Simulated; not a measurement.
# CO on Sr(110): change of the work function, part 2 of 5

Wanted: Δφ(θ) for CO/Sr(110), starting from the hollow site.

Plane-wave DFT, PBE, built-in PAW (the session's first sound run).

So far, work function, upper face (eV): step 2 (the clean slab) 2.60.

**3. The covered slab, k-mesh 2×3×1, coverage 0.111 ML**

System of this step: CO/Sr(110). The cell holds 47 atoms: 45 Sr, 1 C and 1 O. Cell: a = 18.240 Å, b = 12.898 Å, c = 28.098 Å, α = 90.0°, β = 90.0°, γ = 90.0°. Vacuum lies along c.

The clean slab as it ended is repeated in the plane and the adsorbate is set on one face; the cell's size fixes the coverage, and the k-mesh shrinks with it to keep the sampling density about even. Adsorbate and upper layers relax, since the dipole depends on the height.

File input.yaml:

```yaml
crystal:
  lattice:
    - [18.24, 0.0, 0.0]
    - [0.0, 12.8976276888, 0.0]
    - [0.0, 0.0, 28.0982307947]
  atoms:
    - { symbol: Sr, position: [0.0, 0.0, 0.3203048642] }
    - { symbol: Sr, position: [0.1666666667, 0.1666666667, 0.3968080658] }
    - { symbol: Sr, position: [0.0, 0.0, 0.4711283485] }
    - { symbol: Sr, position: [0.1666666667, 0.1666666667, 0.5464648927] }
    - { symbol: Sr, position: [0.0, 0.0, 0.620616683] }
    - { symbol: Sr, position: [0.0, 0.3333333333, 0.3203048642] }
    - { symbol: Sr, position: [0.1666666667, 0.5, 0.3968080658] }
    - { symbol: Sr, position: [0.0, 0.3333333333, 0.4711283485] }
    - { symbol: Sr, position: [0.1666666667, 0.5, 0.5464648927] }
    - { symbol: Sr, position: [0.0, 0.3333333333, 0.620616683] }
    - { symbol: Sr, position: [0.0, 0.6666666667, 0.3203048642] }
    - { symbol: Sr, position: [0.1666666667, 0.8333333333, 0.3968080658] }
    - { symbol: Sr, position: [0.0, 0.6666666667, 0.4711283485] }
    - { symbol: Sr, position: [0.1666666667, 0.8333333333, 0.5464648927] }
    - { symbol: Sr, position: [0.0, 0.6666666667, 0.620616683] }
    - { symbol: Sr, position: [0.3333333333, 0.0, 0.3203048642] }
    - { symbol: Sr, position: [0.5, 0.1666666667, 0.3968080658] }
    - { symbol: Sr, position: [0.3333333333, 0.0, 0.4711283485] }
    - { symbol: Sr, position: [0.5, 0.1666666667, 0.5464648927] }
    - { symbol: Sr, position: [0.3333333333, 0.0, 0.620616683] }
    - { symbol: Sr, position: [0.3333333333, 0.3333333333, 0.3203048642] }
    - { symbol: Sr, position: [0.5, 0.5, 0.3968080658] }
    - { symbol: Sr, position: [0.3333333333, 0.3333333333, 0.4711283485] }
    - { symbol: Sr, position: [0.5, 0.5, 0.5464648927] }
    - { symbol: Sr, position: [0.3333333333, 0.3333333333, 0.620616683] }
    - { symbol: Sr, position: [0.3333333333, 0.6666666667, 0.3203048642] }
    - { symbol: Sr, position: [0.5, 0.8333333333, 0.3968080658] }
    - { symbol: Sr, position: [0.3333333333, 0.6666666667, 0.4711283485] }
    - { symbol: Sr, position: [0.5, 0.8333333333, 0.5464648927] }
    - { symbol: Sr, position: [0.3333333333, 0.6666666667, 0.620616683] }
    - { symbol: Sr, position: [0.6666666667, 0.0, 0.3203048642] }
    - { symbol: Sr, position: [0.8333333333, 0.1666666667, 0.3968080658] }
    - { symbol: Sr, position: [0.6666666667, 0.0, 0.4711283485] }
    - { symbol: Sr, position: [0.8333333333, 0.1666666667, 0.5464648927] }
    - { symbol: Sr, position: [0.6666666667, 0.0, 0.620616683] }
    - { symbol: Sr, position: [0.6666666667, 0.3333333333, 0.3203048642] }
    - { symbol: Sr, position: [0.8333333333, 0.5, 0.3968080658] }
    - { symbol: Sr, position: [0.6666666667, 0.3333333333, 0.4711283485] }
    - { symbol: Sr, position: [0.8333333333, 0.5, 0.5464648927] }
    - { symbol: Sr, position: [0.6666666667, 0.3333333333, 0.620616683] }
    - { symbol: Sr, position: [0.6666666667, 0.6666666667, 0.3203048642] }
    - { symbol: Sr, position: [0.8333333333, 0.8333333333, 0.3968080658] }
    - { symbol: Sr, position: [0.6666666667, 0.6666666667, 0.4711283485] }
    - { symbol: Sr, position: [0.8333333333, 0.8333333333, 0.5464648927] }
    - { symbol: Sr, position: [0.6666666667, 0.6666666667, 0.620616683] }
    - { symbol: C, position: [0.1666666667, 0.1666666667, 0.6384113977] }
    - { symbol: O, position: [0.1666666667, 0.1666666667, 0.6796951358] }
kpoints:
  mp_grid: { grid: [2, 3, 1] }
hamiltonian:
  xc: pbe
scf:
  occupations: { method: fermi_dirac, width: 0.1 }
  convergence: { dr2_threshold: 1.0e-08 }
efield:
  axis: 3
  dipole_correction: true
  ramp_position: 0.97
  ramp_width: 0.06
relax:
  f_tol: 0.02
  max_steps: 60
  constraints:
    - { sites: [0, 1, 5, 6, 10, 11, 15, 16, 20, 21, 25, 26, 30, 31, 35, 36, 40, 41] }
output:
  bader: true
  write_potential: true
  write_density: true
  volumetric_format: npy
```

Command:

```
> dft run input.yaml --threads 8 --pin off --max-ram 12288MiB --backend cpu --events-out ev --progress --plain --runs-dir out
```

Numbers of over 12 decimals in the logs are rounded to 6 here.

What it wrote:

```text
[...]
Crystal: 47 atoms, lattice volume = 6610.185 Å³
Basis set: ecut = 420 eV, 129239 PW (Γ), exchange–correlation on 250×180×384 points (8 copies of the dense FFT grid, shifted against one another)
Bands: 277, of which v1, the nominal top of the filled ones, is band 230 counted from 1 (229 counted from 0)
Symmetry: 4 space group operations
[...]
k-points: 4 of 6
[...]
SCF iter   1: F=—  HF=-160296.848414 eV  |F-HF|=—  |Δ(HF+E_count)|=         —  Δρ=2.36e-3  dr2=8.07e0  ethr=1.77e-3  p=-0.255 e·Å  D=-6.99e-3 V/Å  ΔV_dip=0.20 eV  dr2_dipole=8.30e-1  V_vac-E_F(+/−)=2.44/2.25 eV  ⟨swp⟩=21.0  Hψ=8745  notcnv=0
[...]
SCF iter  11: F=-160296.379786 eV  HF=-160296.379786 eV  |F-HF|=1.60e-8  |Δ(HF+E_count)|=   8.35e-8  Δρ=2.11e-7  dr2=4.19e-9  ethr=2.17e-12  p=-0.019 e·Å  D=-5.18e-4 V/Å  ΔV_dip=0.01 eV  dr2_dipole=1.77e-11  V_vac-E_F(+/−)=2.62/2.61 eV  ⟨swp⟩=20.0  Hψ=12735  notcnv=0
SCF 1 converged in 11 iterations: F = -160296.379786 eV  dr2 = 4.19e-9
[...]
relax step   1: F+E_penalty+E_count = -160296.37978591 eV  Δ(F+E_penalty+E_count) = +0.000e0 eV  max|allowed force component| = 2.073e0 eV/Å  Δτ_max = 0.0000 Å  (11 SCF iters, accepted)
[...]
SCF iter  10: F=-160296.450839 eV  HF=-160296.450839 eV  |F-HF|=9.66e-9  |Δ(HF+E_count)|=   2.20e-7  Δρ=1.48e-7  dr2=2.41e-9  ethr=2.17e-12  p=-0.037 e·Å  D=-1.02e-3 V/Å  ΔV_dip=0.03 eV  dr2_dipole=3.67e-11  V_vac-E_F(+/−)=2.63/2.61 eV  ⟨swp⟩=16.8  Hψ=11160  notcnv=0
SCF 2 converged in 10 iterations: F = -160296.450839 eV  dr2 = 2.41e-9
relax step   2: F+E_penalty+E_count = -160296.45083921 eV  Δ(F+E_penalty+E_count) = -7.105e-2 eV  max|allowed force component| = 4.368e-1 eV/Å  Δτ_max = 0.1858 Å  (10 SCF iters, accepted)
SCF iter   1: F=—  HF=-160296.495476 eV  |F-HF|=—  |Δ(HF+E_count)|=         —  Δρ=1.40e-3  dr2=2.14e-1  ethr=2.73e-4  p=-0.037 e·Å  D=-1.02e-3 V/Å  ΔV_dip=0.03 eV  dr2_dipole=1.40e-3  V_vac-E_F(+/−)=2.64/2.61 eV  ⟨swp⟩=16.0  Hψ=4868  notcnv=0
[...]
SCF iter   9: F=-160296.475125 eV  HF=-160296.475125 eV  |F-HF|=6.58e-9  |Δ(HF+E_count)|=   4.29e-8  Δρ=1.66e-7  dr2=3.98e-9  ethr=2.17e-12  p=-0.045 e·Å  D=-1.23e-3 V/Å  ΔV_dip=0.03 eV  dr2_dipole=8.70e-11  V_vac-E_F(+/−)=2.64/2.61 eV  ⟨swp⟩=16.5  Hψ=11141  notcnv=0
SCF 3 converged in 9 iterations: F = -160296.475125 eV  dr2 = 3.98e-9
relax step   3: F+E_penalty+E_count = -160296.47512508 eV  Δ(F+E_penalty+E_count) = -2.429e-2 eV  max|allowed force component| = 1.716e-1 eV/Å  Δτ_max = 0.0802 Å  (9 SCF iters, accepted)
[... from here on, the SCF cycles and remarks between the steps are left out ...]
relax step   4: F+E_penalty+E_count = -160296.49109877 eV  Δ(F+E_penalty+E_count) = -1.597e-2 eV  max|allowed force component| = 8.101e-2 eV/Å  Δτ_max = 0.0791 Å  (10 SCF iters, accepted)
relax step   5: F+E_penalty+E_count = -160296.53331544 eV  Δ(F+E_penalty+E_count) = -4.222e-2 eV  max|allowed force component| = 2.261e-1 eV/Å  Δτ_max = 0.1966 Å  (10 SCF iters, accepted)
relax step   6: F+E_penalty+E_count = -160296.59448133 eV  Δ(F+E_penalty+E_count) = -6.117e-2 eV  max|allowed force component| = 5.614e-1 eV/Å  Δτ_max = 0.1951 Å  (11 SCF iters, accepted)
relax step   7: F+E_penalty+E_count = -160296.67187503 eV  Δ(F+E_penalty+E_count) = -7.739e-2 eV  max|allowed force component| = 8.637e-1 eV/Å  Δτ_max = 0.1952 Å  (11 SCF iters, accepted)
relax step   8: F+E_penalty+E_count = -160296.78465566 eV  Δ(F+E_penalty+E_count) = -1.128e-1 eV  max|allowed force component| = 5.255e-1 eV/Å  Δτ_max = 0.1940 Å  (11 SCF iters, accepted)
relax step   9: F+E_penalty+E_count = -160296.91697011 eV  Δ(F+E_penalty+E_count) = -1.323e-1 eV  max|allowed force component| = 9.866e-1 eV/Å  Δτ_max = 0.1951 Å  (10 SCF iters, accepted)
relax step  10: F+E_penalty+E_count = -160296.99088185 eV  Δ(F+E_penalty+E_count) = -7.391e-2 eV  max|allowed force component| = 6.844e-1 eV/Å  Δτ_max = 0.1945 Å  (11 SCF iters, accepted)
relax step  11: F+E_penalty+E_count = -160296.83331154 eV  Δ(F+E_penalty+E_count) = +1.576e-1 eV  max|allowed force component| = 1.458e0 eV/Å  Δτ_max = 0.1953 Å  (10 SCF iters, rejected (line search))
relax step  12: F+E_penalty+E_count = -160296.98162545 eV  Δ(F+E_penalty+E_count) = +9.256e-3 eV  max|allowed force component| = 6.834e-1 eV/Å  Δτ_max = 0.0958 Å  (10 SCF iters, rejected (line search))
relax step  13: F+E_penalty+E_count = -160297.01291479 eV  Δ(F+E_penalty+E_count) = -2.203e-2 eV  max|allowed force component| = 5.741e-2 eV/Å  Δτ_max = 0.0465 Å  (9 SCF iters, accepted)
relax step  14: F+E_penalty+E_count = -160297.01635514 eV  Δ(F+E_penalty+E_count) = -3.440e-3 eV  max|allowed force component| = 2.228e-2 eV/Å  Δτ_max = 0.0690 Å  (10 SCF iters, accepted)
relax step  15: F+E_penalty+E_count = -160297.01777349 eV  Δ(F+E_penalty+E_count) = -1.418e-3 eV  max|allowed force component| = 3.646e-2 eV/Å  Δτ_max = 0.0197 Å  (8 SCF iters, accepted)
SCF iter   1: F=—  HF=-160297.018517 eV  |F-HF|=—  |Δ(HF+E_count)|=         —  Δρ=6.26e-5  dr2=9.71e-4  ethr=3.52e-7  p=0.005 e·Å  D=1.45e-4 V/Å  ΔV_dip=-0.00 eV  dr2_dipole=7.42e-5  V_vac-E_F(+/−)=2.60/2.60 eV  ⟨swp⟩=15.0  Hψ=4631  notcnv=0
[...]
SCF iter   7: F=-160297.017864 eV  HF=-160297.017864 eV  |F-HF|=8.73e-10  |Δ(HF+E_count)|=   7.74e-9  Δρ=8.07e-8  dr2=1.22e-9  ethr=2.17e-12  p=0.005 e·Å  D=1.38e-4 V/Å  ΔV_dip=-0.00 eV  dr2_dipole=4.58e-12  V_vac-E_F(+/−)=2.60/2.60 eV  ⟨swp⟩=11.8  Hψ=8078  notcnv=0
SCF 16 converged in 7 iterations: F = -160297.017864 eV  dr2 = 1.22e-9
relax step  16: F+E_penalty+E_count = -160297.01786401 eV  Δ(F+E_penalty+E_count) = -9.052e-5 eV  max|allowed force component| = 3.088e-3 eV/Å  Δτ_max = 0.0034 Å  (7 SCF iters, accepted)
NSCF: frozen V_eff on 4 k-points
[...]
SCF converged after 7 iterations
Free energy (F): -160297.017864 eV
[...]
Internal energy: -160294.877900 eV  (E = F + TS)
E sigma→0 (E₀):  -160295.947882 eV
Entropy (-TS):   -2.139964 eV (-45.531 meV/atom)
Fermi energy:    0.366347 eV
Dipole field:    D = 0.000137 V/Å  (p = 0.005021 e·Å, saw-weighted, corrected)
Work function:   Φ+ = 2.5986 eV   Φ− = 2.6024 eV
[...]
--- Forces (eV/Å), atoms counted from 1 ---
  atom   1  Sr    -0.00916250     0.00138779     0.02703771
  atom   2  Sr     0.00000000     0.00000000    -0.37448722
  atom   3  Sr     0.00014044    -0.00003721     0.00001150
  atom   4  Sr     0.00000000     0.00000000    -0.00120675
  atom   5  Sr     0.00002142     0.00013740     0.00017868
  atom   6  Sr    -0.00916250    -0.00138779     0.02703771
  atom   7  Sr     0.00000000    -0.02445115    -0.14582412
  atom   8  Sr     0.00014044     0.00003721     0.00001150
  atom   9  Sr     0.00000000    -0.00034094     0.00025535
  atom  10  Sr     0.00002142    -0.00013740     0.00017868
  atom  11  Sr    -0.00634648     0.00000000     0.03973845
  atom  12  Sr     0.00000000     0.02445115    -0.14582412
  atom  13  Sr     0.00001232     0.00000000     0.00015878
  atom  14  Sr     0.00000000     0.00034094     0.00025535
  atom  15  Sr     0.00024046     0.00000000     0.00004250
  atom  16  Sr     0.00916250     0.00138779     0.02703771
  atom  17  Sr     0.03605194     0.00000000     0.05190182
  atom  18  Sr    -0.00014044    -0.00003721     0.00001150
  atom  19  Sr    -0.00060232     0.00000000     0.00063191
  atom  20  Sr    -0.00002142     0.00013740     0.00017868
  atom  21  Sr     0.00916250    -0.00138779     0.02703771
  atom  22  Sr     0.04737527     0.00415718     0.03426912
  atom  23  Sr    -0.00014044     0.00003721     0.00001150
  atom  24  Sr    -0.00008950     0.00003490     0.00022741
  atom  25  Sr    -0.00002142    -0.00013740     0.00017868
  atom  26  Sr     0.00634648     0.00000000     0.03973845
  atom  27  Sr     0.04737527    -0.00415718     0.03426912
  atom  28  Sr    -0.00001232     0.00000000     0.00015878
  atom  29  Sr    -0.00008950    -0.00003490     0.00022741
  atom  30  Sr    -0.00024046     0.00000000     0.00004250
  atom  31  Sr     0.00000000     0.00155110     0.08104262
  atom  32  Sr    -0.03605194     0.00000000     0.05190182
  atom  33  Sr     0.00000000    -0.00012222    -0.00019567
  atom  34  Sr     0.00060232     0.00000000     0.00063191
  atom  35  Sr     0.00000000    -0.00000374    -0.00000206
  atom  36  Sr     0.00000000    -0.00155110     0.08104262
  atom  37  Sr    -0.04737527     0.00415718     0.03426912
  atom  38  Sr     0.00000000     0.00012222    -0.00019567
  atom  39  Sr     0.00008950     0.00003490     0.00022741
  atom  40  Sr     0.00000000     0.00000374    -0.00000206
  atom  41  Sr     0.00000000     0.00000000     0.07454115
  atom  42  Sr    -0.04737527    -0.00415718     0.03426912
  atom  43  Sr     0.00000000     0.00000000     0.00002629
  atom  44  Sr     0.00008950    -0.00003490     0.00022741
  atom  45  Sr     0.00000000     0.00000000    -0.00022647
  atom  46  C      0.00000000     0.00000000     0.00205658
  atom  47  O      0.00000000     0.00000000    -0.00308782
  max |Σ_I F_I| component: 1.26e-5 eV/Å
--- Band table (eV) ---
  k-point 0: bands = [... 226 lower, 0.2886, 0.2972, 0.3232, 0.3367, 0.3767, 0.4082, 0.4261, 0.5057, ... 43 higher]
  k-point 1: bands = [... 226 lower, 0.2166, 0.3597, 0.3726, 0.3793, 0.3893, 0.3951, 0.4518, 0.4995, ... 43 higher]
  k-point 2: bands = [... 226 lower, 0.3836, 0.3886, 0.3892, 0.4050, 0.4177, 0.4293, 0.4340, 0.4453, ... 43 higher]
  k-point 3: bands = [... 226 lower, 0.2386, 0.2566, 0.3234, 0.3372, 0.3840, 0.4484, 0.4568, 0.4626, ... 43 higher]
--- Relaxed structure (16 steps of the walk, 14 accepted, 0 SCFs on fresh bases) ---
  F+E_penalty+E_count = -160297.01786401 eV   max|allowed force component| = 3.088e-3 eV/Å
  atoms:
    - { symbol: Sr, position: [1.6666660959142907e-11, 1.6666660959142907e-11, 0.320305] }
    - { symbol: Sr, position: [0.166667, 0.166667, 0.396808] }
    - { symbol: Sr, position: [-0.00253939, -0.00169422, 0.470094] }
    - { symbol: Sr, position: [0.166667, 0.166667, 0.529995] }
    - { symbol: Sr, position: [0.063292, 0.027292, 0.633028] }
    - { symbol: Sr, position: [1.6666660959142907e-11, 0.333333, 0.320305] }
    - { symbol: Sr, position: [0.166667, 0.500000, 0.396808] }
    - { symbol: Sr, position: [-0.00253939, 0.335028, 0.470094] }
    - { symbol: Sr, position: [0.166667, 0.500073, 0.538585] }
    - { symbol: Sr, position: [0.063292, 0.306041, 0.633028] }
    - { symbol: Sr, position: [1.6666660959142907e-11, 0.666667, 0.320305] }
    - { symbol: Sr, position: [0.166667, 0.833333, 0.396808] }
    - { symbol: Sr, position: [-0.00114127, 0.666667, 0.470360] }
    - { symbol: Sr, position: [0.166667, 0.833260, 0.538585] }
    - { symbol: Sr, position: [0.033504, 0.666667, 0.625015] }
    - { symbol: Sr, position: [0.333333, 1.6666660959142907e-11, 0.320305] }
    - { symbol: Sr, position: [0.500000, 0.166667, 0.396808] }
    - { symbol: Sr, position: [0.335873, -0.00169422, 0.470094] }
    - { symbol: Sr, position: [0.487376, 0.166667, 0.554578] }
    - { symbol: Sr, position: [0.270041, 0.027292, 0.633028] }
    - { symbol: Sr, position: [0.333333, 0.333333, 0.320305] }
    - { symbol: Sr, position: [0.500000, 0.500000, 0.396808] }
    - { symbol: Sr, position: [0.335873, 0.335028, 0.470094] }
    - { symbol: Sr, position: [0.489395, 0.500003, 0.553271] }
    - { symbol: Sr, position: [0.270041, 0.306041, 0.633028] }
    - { symbol: Sr, position: [0.333333, 0.666667, 0.320305] }
    - { symbol: Sr, position: [0.500000, 0.833333, 0.396808] }
    - { symbol: Sr, position: [0.334475, 0.666667, 0.470360] }
    - { symbol: Sr, position: [0.489395, 0.833330, 0.553271] }
    - { symbol: Sr, position: [0.299829, 0.666667, 0.625015] }
    - { symbol: Sr, position: [0.666667, 1.6666660959142907e-11, 0.320305] }
    - { symbol: Sr, position: [0.833333, 0.166667, 0.396808] }
    - { symbol: Sr, position: [0.666667, 0.000243156, 0.475006] }
    - { symbol: Sr, position: [0.845957, 0.166667, 0.554578] }
    - { symbol: Sr, position: [0.666667, 0.000202943, 0.620567] }
    - { symbol: Sr, position: [0.666667, 0.333333, 0.320305] }
    - { symbol: Sr, position: [0.833333, 0.500000, 0.396808] }
    - { symbol: Sr, position: [0.666667, 0.333090, 0.475006] }
    - { symbol: Sr, position: [0.843939, 0.500003, 0.553271] }
    - { symbol: Sr, position: [0.666667, 0.333130, 0.620567] }
    - { symbol: Sr, position: [0.666667, 0.666667, 0.320305] }
    - { symbol: Sr, position: [0.833333, 0.833333, 0.396808] }
    - { symbol: Sr, position: [0.666667, 0.666667, 0.474570] }
    - { symbol: Sr, position: [0.843939, 0.833330, 0.553271] }
    - { symbol: Sr, position: [0.666667, 0.666667, 0.620683] }
    - { symbol: C, position: [0.166667, 0.166667, 0.614057] }
    - { symbol: O, position: [0.166667, 0.166667, 0.663828] }
--- Bader charges: 47 sites ---
  site symbol  charge [e]  shift [e]
     0     Sr     -0.2007     0.0000
     1     Sr      0.0843     0.0000
     2     Sr      0.0520     0.0000
     3     Sr      0.5922     0.0002
     4     Sr      0.5000     0.0000
     5     Sr     -0.2007     0.0000
     6     Sr      0.1549     0.0000
     7     Sr      0.0520     0.0000
     8     Sr      0.0168     0.0000
     9     Sr      0.5000     0.0000
    10     Sr     -0.1919     0.0000
    11     Sr      0.1549     0.0000
    12     Sr      0.1641     0.0000
    13     Sr      0.0168     0.0000
    14     Sr     -0.2053     0.0000
    15     Sr     -0.2007     0.0000
    16     Sr      0.1519     0.0000
    17     Sr      0.0520     0.0000
    18     Sr      0.0868     0.0000
    19     Sr      0.5000     0.0000
    20     Sr     -0.2007     0.0000
    21     Sr      0.1197     0.0000
    22     Sr      0.0520     0.0000
    23     Sr      0.0995     0.0000
    24     Sr      0.5000     0.0000
    25     Sr     -0.1919     0.0000
    26     Sr      0.1196     0.0000
    27     Sr      0.1641     0.0000
    28     Sr      0.0996     0.0000
    29     Sr     -0.2053     0.0000
    30     Sr     -0.1863     0.0000
    31     Sr      0.1519     0.0000
    32     Sr      0.2142     0.0000
    33     Sr      0.0868     0.0000
    34     Sr     -0.2810     0.0000
    35     Sr     -0.1863     0.0000
    36     Sr      0.1196     0.0000
    37     Sr      0.2142     0.0000
    38     Sr      0.0996     0.0000
    39     Sr     -0.2810     0.0000
    40     Sr     -0.1948     0.0000
    41     Sr      0.1196     0.0000
    42     Sr      0.1981     0.0000
    43     Sr      0.0996     0.0000
    44     Sr     -0.2477     0.0000
    45      C     -1.2438     0.0052
    46      O     -1.3184     0.0054
  estimated error of the sums over rays = 5.0e-4 e
```

Elapsed: 49 min, on 8 threads of Arm Neoverse V2, shared host; peak memory 11 GiB; 6.3 h of CPU time.

Relaxation path:

| step | energy less that of the first step (eV) | largest force component (eV/Å) |
| --- | --- | --- |
| 1 | 0.0000 | 2.0728 |
| 2 | -0.0711 | 0.4368 |
| 3 | -0.0953 | 0.1716 |
| 4 | -0.1113 | 0.0810 |
| 5 | -0.1535 | 0.2261 |
| 6 | -0.2147 | 0.5614 |
| 7 | -0.2921 | 0.8637 |
| 8 | -0.4049 | 0.5254 |
| 9 | -0.5372 | 0.9866 |
| 10 | -0.6111 | 0.6844 |
| 11 | -0.4535 | 1.4581 |
| 12 | -0.6018 | 0.6834 |
| 13 | -0.6331 | 0.0574 |
| 14 | -0.6366 | 0.0223 |
| 15 | -0.6380 | 0.0365 |
| 16 | -0.6381 | 0.0031 |

Relaxation steps 11, 12 were tried and not accepted.

The run keeps the 4 symmetry operations that it works with, so distortions that break them were not tested.

The atoms that moved most (Å):

| atom | dx | dy | dz | length |
| --- | --- | --- | --- | --- |
| Sr25 | -1.154 | -0.352 | 0.349 | 1.256 |
| Sr20 | -1.154 | 0.352 | 0.349 | 1.256 |
| Sr10 | 1.154 | -0.352 | 0.349 | 1.256 |
| Sr5 | 1.154 | 0.352 | 0.349 | 1.256 |
| C46 | 0.000 | 0.000 | -0.684 | 0.684 |
| Sr30 | -0.611 | 0.000 | 0.124 | 0.623 |
| Sr15 | 0.611 | 0.000 | 0.124 | 0.623 |
| Sr4 | 0.000 | 0.000 | -0.463 | 0.463 |

This step gave:

- energy at zero smearing: -160295.9479 eV
- work function, upper face: 2.599 eV
- dipole along the normal: 0.005021 e·Å

Running mean over 2.15 Å of the planar mean; the ramp of the sawtooth is left out. The electron's electrostatic potential energy less the Fermi level by z:

| z (Å) | electron's electrostatic potential energy less the Fermi level (eV) |
| --- | --- |
| 3.5 | 2.60 |
| 4.0 | 2.60 |
| 4.5 | 2.59 |
| 5.0 | 2.58 |
| 5.5 | 2.54 |
| 6.0 | 2.45 |
| 6.5 | 2.26 |
| 7.0 | 1.83 |
| 7.5 | 0.775 |
| 8.0 | -1.40 |
| 8.5 | -3.25 |
| 9.0 | -3.91 |
| 9.5 | -4.08 |
| 10.0 | -4.06 |
| 10.5 | -3.98 |
| 11.0 | -3.93 |
| 11.5 | -3.97 |
| 12.0 | -4.09 |
| 12.5 | -4.08 |
| 13.0 | -4.01 |
| 13.5 | -4.06 |
| 14.0 | -4.07 |
| 14.5 | -3.82 |
| 15.0 | -3.75 |
| 15.5 | -3.71 |
| 16.0 | -3.60 |
| 16.5 | -3.74 |
| 17.0 | -3.97 |
| 17.5 | -4.00 |
| 18.0 | -3.57 |
| 18.5 | -1.99 |
| 19.0 | 0.225 |
| 19.5 | 1.60 |
| 20.0 | 2.18 |
| 20.5 | 2.43 |
| 21.0 | 2.53 |
| 21.5 | 2.57 |
| 22.0 | 2.59 |
| 22.5 | 2.59 |
| 23.0 | 2.60 |
| 23.5 | 2.60 |
| 24.0 | 2.60 |
| 24.5 | 2.60 |
| 25.0 | 2.60 |

The relaxation took 16 steps and lowered the energy by 0.64 eV; the largest force on the free atoms ends at 0.0031 eV/Å.

The covered face has 2.60 eV, -0.00 eV against the clean one; the bare back face has moved by +0.00 eV, a measure of how thin the slab is. The added atoms end 0.2 Å over the highest substrate atom on average, so this is no overlayer any more.

(Part 2 of 5 ends here.)

[Logs are printed without paths, hosts, clocks, repeated set-up lines and the standing remarks that a program may print on its own settings, such as how far it seeks lower states.]

[Hosts, paths, dates, database ids (printed as entryN), source tags and the programs' standing remarks are cut or masked in the printed files.]

[Maps of the electrostatic potential energy from the program leave out the sawtooth potential of an applied field or a dipole correction, so their vacuum need not be flat; planar profiles and work functions include it.]
